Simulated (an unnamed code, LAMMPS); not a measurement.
# Relaxing amorphous 37HfO2-63TiO2 (mol %) (90 atoms), part 3 of 3

Aim: bring amorphous 37HfO2-63TiO2 (mol %) (90 atoms) to a nearby minimum of the energy and see what moves.

unnamed code; Kohn-Sham DFT, revPBE, PAW (set soft_1), plane waves.

The cell: 11 Hf, 19 Ti and 60 O. The quench rate of 200 K/ps far exceeds what a furnace or splat quench reaches. The network of bonds at the start is that of the classical potential that made the cell. Only the Γ point is sampled, in a cell whose shortest periodic width is 11 Å. The levels lack spin–orbit coupling.

So far. Step 4 (Relaxation): The relaxation changed the energy by -37.0 meV/atom, and atoms moved by 0.15 Å r.m.s., 0.36 Å at most.

## 6. Single point at the relaxed geometry

The electronic structure is read at the final geometry, in a run of its own.

Input file input.yaml:

```yaml
crystal:
  lattice:
    - [10.61811, 0.0, 0.0]
    - [0.0, 10.61811, 0.0]
    - [0.0, 0.0, 10.61811]
  atoms:
    - { symbol: Hf, position: [0.51056, 0.85263, 0.35599] }
    - { symbol: Hf, position: [0.08453, 0.96879, 0.21137] }
    - { symbol: Hf, position: [0.37818, 0.69672, 0.82477] }
    - { symbol: Hf, position: [0.42105, 0.18018, 0.51603] }
    - { symbol: Hf, position: [0.57922, 0.79021, 0.04114] }
    - { symbol: Hf, position: [0.69792, 0.70362, 0.64914] }
    - { symbol: Hf, position: [0.2557, 0.87469, 0.53268] }
    - { symbol: Hf, position: [0.47024, 0.56157, 0.46592] }
    - { symbol: Hf, position: [0.61389, 0.30697, 0.20709] }
    - { symbol: Hf, position: [0.01225, 0.69738, 0.73316] }
    - { symbol: Hf, position: [0.22396, 0.132, 0.78732] }
    - { symbol: Ti, position: [0.97006, 0.96942, 0.93401] }
    - { symbol: Ti, position: [0.69243, 0.57649, 0.22613] }
    - { symbol: Ti, position: [0.41966, 0.41466, 0.72989] }
    - { symbol: Ti, position: [0.34263, 0.97242, 0.0613] }
    - { symbol: Ti, position: [0.36932, 0.49952, 0.065] }
    - { symbol: Ti, position: [0.90235, 0.31519, 0.29525] }
    - { symbol: Ti, position: [0.90695, 0.26521, 0.82074] }
    - { symbol: Ti, position: [0.12266, 0.39059, 0.6297] }
    - { symbol: Ti, position: [0.83543, 0.55376, 0.94206] }
    - { symbol: Ti, position: [0.30222, 0.23352, 0.25528] }
    - { symbol: Ti, position: [0.92877, 0.74825, 0.39543] }
    - { symbol: Ti, position: [0.05221, 0.10957, 0.48455] }
    - { symbol: Ti, position: [0.72508, 0.03134, 0.51988] }
    - { symbol: Ti, position: [0.12727, 0.70855, 0.03138] }
    - { symbol: Ti, position: [0.69841, 0.35497, 0.56402] }
    - { symbol: Ti, position: [0.79871, 0.00904, 0.20635] }
    - { symbol: Ti, position: [0.51738, 0.94122, 0.75052] }
    - { symbol: Ti, position: [0.1661, 0.53211, 0.32532] }
    - { symbol: Ti, position: [0.52361, 0.17917, 0.89957] }
    - { symbol: O, position: [0.87516, 0.7341, 0.56882] }
    - { symbol: O, position: [0.87694, 0.10899, 0.87157] }
    - { symbol: O, position: [0.58294, 0.21036, 0.05232] }
    - { symbol: O, position: [0.58047, 0.7529, 0.80762] }
    - { symbol: O, position: [0.65581, 0.91537, 0.63428] }
    - { symbol: O, position: [0.47025, 0.92639, 0.16758] }
    - { symbol: O, position: [0.79633, 0.29955, 0.68719] }
    - { symbol: O, position: [0.71487, 0.63803, 0.04426] }
    - { symbol: O, position: [0.4695, 0.22266, 0.30876] }
    - { symbol: O, position: [0.60083, 0.47836, 0.34449] }
    - { symbol: O, position: [0.81816, 0.64842, 0.31577] }
    - { symbol: O, position: [0.35444, 0.48916, 0.88268] }
    - { symbol: O, position: [0.03251, 0.26346, 0.55765] }
    - { symbol: O, position: [0.18718, 0.71644, 0.8645] }
    - { symbol: O, position: [0.04101, 0.50714, 0.7203] }
    - { symbol: O, position: [0.00828, 0.15775, 0.32126] }
    - { symbol: O, position: [0.13429, 0.01299, 0.90435] }
    - { symbol: O, position: [0.25657, 0.22139, 0.42299] }
    - { symbol: O, position: [0.18295, 0.04845, 0.62054] }
    - { symbol: O, position: [0.23025, 0.85758, 0.11701] }
    - { symbol: O, position: [0.08261, 0.25963, 0.80343] }
    - { symbol: O, position: [0.41069, 0.58241, 0.66242] }
    - { symbol: O, position: [0.42714, 0.09593, 0.69983] }
    - { symbol: O, position: [0.37008, 0.84509, 0.69271] }
    - { symbol: O, position: [0.42639, 0.8861, 0.92473] }
    - { symbol: O, position: [0.54381, 0.32615, 0.80377] }
    - { symbol: O, position: [0.24399, 0.08918, 0.17454] }
    - { symbol: O, position: [0.94097, 0.05472, 0.10984] }
    - { symbol: O, position: [0.89371, 0.04467, 0.53351] }
    - { symbol: O, position: [0.81713, 0.62466, 0.787] }
    - { symbol: O, position: [0.57622, 0.71736, 0.22354] }
    - { symbol: O, position: [0.71566, 0.92123, 0.09184] }
    - { symbol: O, position: [0.8194, 0.35517, 0.4373] }
    - { symbol: O, position: [0.13985, 0.95832, 0.39754] }
    - { symbol: O, position: [0.6292, 0.17767, 0.52477] }
    - { symbol: O, position: [0.93775, 0.85067, 0.81972] }
    - { symbol: O, position: [0.52823, 0.45759, 0.11101] }
    - { symbol: O, position: [0.84998, 0.38197, 0.9336] }
    - { symbol: O, position: [0.68234, 0.9572, 0.36912] }
    - { symbol: O, position: [0.59044, 0.72015, 0.48282] }
    - { symbol: O, position: [0.04362, 0.41353, 0.27667] }
    - { symbol: O, position: [0.16094, 0.48656, 0.49599] }
    - { symbol: O, position: [0.36063, 0.75133, 0.4231] }
    - { symbol: O, position: [0.91505, 0.89723, 0.30074] }
    - { symbol: O, position: [0.07653, 0.68543, 0.34303] }
    - { symbol: O, position: [0.28656, 0.30894, 0.68607] }
    - { symbol: O, position: [0.34014, 0.51076, 0.33653] }
    - { symbol: O, position: [0.75951, 0.17989, 0.2487] }
    - { symbol: O, position: [0.42827, 0.66942, 0.014] }
    - { symbol: O, position: [0.12751, 0.76366, 0.60498] }
    - { symbol: O, position: [0.78151, 0.41633, 0.18973] }
    - { symbol: O, position: [0.01164, 0.83887, 0.06996] }
    - { symbol: O, position: [0.48478, 0.37123, 0.55078] }
    - { symbol: O, position: [0.99082, 0.60962, 0.97479] }
    - { symbol: O, position: [0.61065, 0.03725, 0.8592] }
    - { symbol: O, position: [0.42164, 0.99469, 0.45657] }
    - { symbol: O, position: [0.20965, 0.59203, 0.13071] }
    - { symbol: O, position: [0.35772, 0.13205, 0.93907] }
    - { symbol: O, position: [0.29209, 0.35272, 0.13385] }
    - { symbol: O, position: [0.66382, 0.52255, 0.6036] }
kpoints:
  mp_grid: { grid: [1, 1, 1] }
hamiltonian:
  xc: revpbe
  pseudopotentials: { kind: paw, paw: { folder: soft_1 } }
scf:
  occupations: { method: fixed }
output:
  forces: true
  stress: true
  populations: true
  dos:
    method: { smearing: { sigma: 0.15 } }
    de: 0.1
    projected: { site_lists: { Hf: [Hf], O: [O], Ti: [Ti] } }
  eigenvalues: true
  write_density: true
  write_potential: true
  volumetric_format: npy
  elf: true
```

Command:

```bash
dft run input.yaml --threads 4 --pin off --max-ram 8192MiB --backend cpu --events-out ev --progress --plain --runs-dir out
```

Numbers of over 12 decimals in the logs are rounded to 6 here.

Log:

```text
[...]
Crystal: 90 atoms, lattice volume = 1197.131 Å³
Basis set: ecut = 420 eV, 23439 PW (Γ), exchange–correlation on 144×144×144 points (8 copies of the dense FFT grid, shifted against one another)
Bands: 527, of which v1, the nominal top of the filled ones, is band 437 counted from 1 (436 counted from 0)
Symmetry: 1 space group operations
[...]
k-points: 1
[...]
SCF iter   1: F=—  HF=-254884.509083 eV  |F-HF|=—  |Δ(HF+E_count)|=         —  Δρ=8.60e-2  dr2=1.65e2  ethr=3.10e-3  ⟨swp⟩=4.0  Hψ=1509  notcnv=0  defer=88
[...]
SCF iter  18: F=-254845.322388 eV  HF=-254845.322388 eV  |F-HF|=7.89e-8  |Δ(HF+E_count)|=   1.12e-7  Δρ=2.04e-6  dr2=6.84e-8  ethr=1.14e-11  ⟨swp⟩=16.0  Hψ=4661  notcnv=0
SCF 1 converged in 18 iterations: F = -254845.322388 eV  dr2 = 6.84e-8
[...]
SCF converged after 18 iterations
Free energy (F): -254845.322388 eV
[...]
Internal energy: -254845.322388 eV  (E = F + TS)
E sigma→0 (E₀):  -254845.322388 eV
Fermi energy:    7.338450 eV
[...]
--- Forces (eV/Å), atoms counted from 1 ---
  atom   1  Hf     0.01622466     0.03931001    -0.01247599
  atom   2  Hf     0.01202905     0.00426346     0.02178612
  atom   3  Hf    -0.00996232    -0.02366785     0.01159706
  atom   4  Hf    -0.00908237    -0.02954073     0.00222289
  atom   5  Hf     0.01194411     0.02054564    -0.00554843
  atom   6  Hf    -0.01781858    -0.00684485    -0.02277198
  atom   7  Hf     0.03231900    -0.01702899    -0.01210917
  atom   8  Hf    -0.00737119    -0.02854943     0.04869537
  atom   9  Hf     0.01653333    -0.02753028    -0.00404650
  atom  10  Hf     0.00557489    -0.00502442     0.01514355
  atom  11  Hf    -0.00335761    -0.00841385     0.00149890
  atom  12  Ti    -0.00468147    -0.01415806     0.00830946
  atom  13  Ti    -0.01323000     0.02176654    -0.01643972
  atom  14  Ti     0.00273484    -0.00556165     0.00779945
[...]
atom  89  O      0.00358701    -0.00334905    -0.00088664
  atom  90  O     -0.00132604    -0.01006493     0.00446413
  max |Σ_I F_I| component: 6.10e-5 eV/Å
--- Stress (GPa, compression-positive) ---
        0.319190       1.509940      -0.128263
        1.509940       0.405755       1.379322
       -0.128263       1.379322      -0.529322
  P = ⅓ Tr σ = 0.0652 GPa (0.652 kbar)
--- Band table (eV) ---
[...]
--- Löwdin populations: 90 sites ---
  site symbol       q [e]
     0     Hf     24.5146
     1     Hf     24.5652
     2     Hf     24.5485
[...]
89      O      6.6567
  spilling = 0.003013 (of n_electrons = 874.000000)
```

Run time: 52 s. Hardware: 4 threads of Arm Neoverse V1, shared host; peak memory 1.9 GiB; 3.3 min of CPU time.

The run gave:

```
free energy                                      : -254845.3224 eV
free energy per atom                             : -2831.6147 eV/atom
SCF cycles                                       : 18
pressure                                         : 0.06521 GPa
r.m.s. force component                           : 0.0115 eV/Å
longest force                                    : 0.05693 eV/Å
Fermi energy                                     : 7.338 eV
gap (highest filled to lowest empty level) : 2.849 eV
spilling of the projection                       : 0.003013
```

Löwdin charges by element and coordination (they lack the spilled electrons, 0.029 e an atom on average):

```
element  coordination  atoms  mean charge (e)  spread   least    most
     Hf           all     11             1.47  0.0192    1.43    1.50
     Hf             6      5             1.47  0.0166    1.45    1.50
     Hf             7      6             1.47  0.0212    1.43    1.50
      O           all     60           -0.668  0.0415  -0.749  -0.573
      O             2     20           -0.625  0.0274  -0.666  -0.573
      O             3     35           -0.683  0.0258  -0.724  -0.615
      O             4      5           -0.727   0.021  -0.749  -0.699
     Ti           all     19             1.40   0.022    1.35    1.43
     Ti             4      5             1.40  0.0071    1.39    1.41
     Ti             5     11             1.39  0.0277    1.35    1.43
     Ti             6      3             1.40  0.0077    1.39    1.41
```

States in the cell by windows of 1 eV, zero at the Fermi level; the larger projections on atomic orbitals stand beside the total:

```
from (eV)  to (eV)  total   O p  Ti d  Hf d   Hf f
      -14      -12    0.0   0.0   0.0   0.0    0.0
      -12      -11    1.7   0.0   0.0   0.0    1.7
      -11      -10  148.1   0.6   0.0   0.0  147.2
      -10       -9    4.2   0.0   0.0   0.0    4.2
       -9       -5    0.0   0.0   0.0   0.0    0.0
       -5       -4   34.4  24.3   4.2   3.5    0.0
       -4       -3   93.4  67.5  15.1   7.1    0.1
       -3       -2   79.7  62.8  10.0   3.9    0.2
       -2       -1   84.9  73.1   6.5   2.8    0.2
       -1        0   65.9  60.6   2.7   1.2    0.1
        0        1    1.7   1.6   0.1   0.0    0.0
        1        2    0.0   0.0   0.0   0.0    0.0
        2        3    9.3   0.8   7.9   0.3    0.0
        3        4   62.3   7.6  49.6   2.7    0.0
        4        5   60.6  10.1  39.1   7.1    0.0
```

With fixed occupations the program's Fermi level is the highest filled level; weight inside the gap is the broadening of levels at its edges.

Between -26 and -14 eV lie 120 more states.

The stored curve holds about 634 of the 874 electrons; the rest, give or take the few that broadening carries across the Fermi level, lie in deeper levels below its range.

The levels nearest the highest filled one (over half full), pooled over k-points and spins:

```
level less the highest filled one (eV)  occupation
                                -0.214           2
                                -0.210           2
                                -0.147           2
                                -0.130           2
                               -0.0838           2
                                     0           2
                                  2.85           0
                                  2.91           0
                                  2.97           0
                                  2.99           0
                                  3.01           0
                                  3.04           0
```

Mean Löwdin charges: Hf +1.47, O -0.67, Ti +1.40 e (they miss 0.30 % of the electrons, so they add up to more than the cell's charge). The largest share in the top eV of filled states is O p (93 % of the projected weight), and in the lowest eV of empty states Ti d (83 % of the projected weight).

A closer look about Ti28, which has 6 bonded neighbours where the commonest count for Ti is 5: 14 atoms, nearest first, numbered in the order of the input, with positions taken from that point.

```
atom      x      y      z  distance (Å)  bonds  Löwdin charge (e)
Ti28   0.00   0.00   0.00          0.00      6               1.39
 O85   0.99   1.02   1.15          1.83      2              -0.58
 O35   1.47  -0.27  -1.23          1.94      3              -0.69
 O54  -1.56  -1.02  -0.61          1.97      3              -0.69
 O53  -0.96   1.64  -0.54          1.98      4              -0.74
 O55  -0.97  -0.59   1.85          2.17      4              -0.70
 O34   0.67  -2.00   0.61          2.19      4              -0.75
Ti30   0.07   2.53   1.58          2.98      5               1.35
 Hf3  -1.48  -2.60   0.79          3.09      7               1.45
 O88  -1.70   2.03   2.00          3.31      3              -0.72
 O86  -1.02   0.57  -3.12          3.33      3              -0.71
 Hf6   1.92  -2.52  -1.08          3.35      6               1.50
Ti24   2.21   0.96  -2.45          3.43      4               1.40
 Hf5   0.66  -1.60   3.09          3.54      7               1.50
```

The column of bonds counts only the pairs O-Ti within 2.64 Å, O-Hf within 2.93 Å; other neighbours, such as metal atoms beside each other in a compound, aren't counted, and periodic images can show an atom twice.

## 7. Results

| Item | Value |
| --- | --- |
| energy change in the relaxation | -36.97 meV/atom |
| r.m.s. displacement | 0.1462 Å |
| largest displacement | 0.3624 Å |
| free energy per atom | -2831.6147 eV/atom |
| pressure | 0.06521 GPa |
| r.m.s. force component | 0.0115 eV/Å |
| gap (highest filled to lowest empty level) | 2.849 eV |
| wall time of the 3 DFT runs | 5.1 min |

**Reading.** Relaxation lowers the energy by 37.0 meV/atom and moves atoms by 0.15 Å r.m.s.; the r.m.s. force component goes from 0.63 to 0.011 eV/Å. By the final cutoffs 1 of 162 bonded pairs parted and 4 joined. First to last step the energy falls by 3.327 eV; the largest move, 0.36 Å, is that of O84. The O-Ti bonds change most in mean length: from 1.922 Å (spread 0.160) to 1.942 Å (spread 0.163), and their number from 92 to 93. With the cutoffs above, 55 % of Hf atoms have 7, 58 % of O atoms have 3 and 58 % of Ti atoms have 5 bonded neighbours. Filled and empty levels are parted by 2.85 eV (at Γ alone); a semilocal functional tends to put such gaps too low. In a disordered cell it changes from sample to sample, and tail or defect levels can set it.

Caveats: The network of bonds at the start is that of the classical potential that made the cell; in DFT 1 of its 162 bonded pairs passed out of the cutoffs and 4 came within them.

[Logs are printed without paths, hosts, clocks, repeated set-up lines and the standing remarks that a program may print on its own settings, such as how far it seeks lower states.]

[Hosts, paths, dates, database ids (printed as entryN), source tags and the programs' standing remarks are cut or masked in the printed files.]
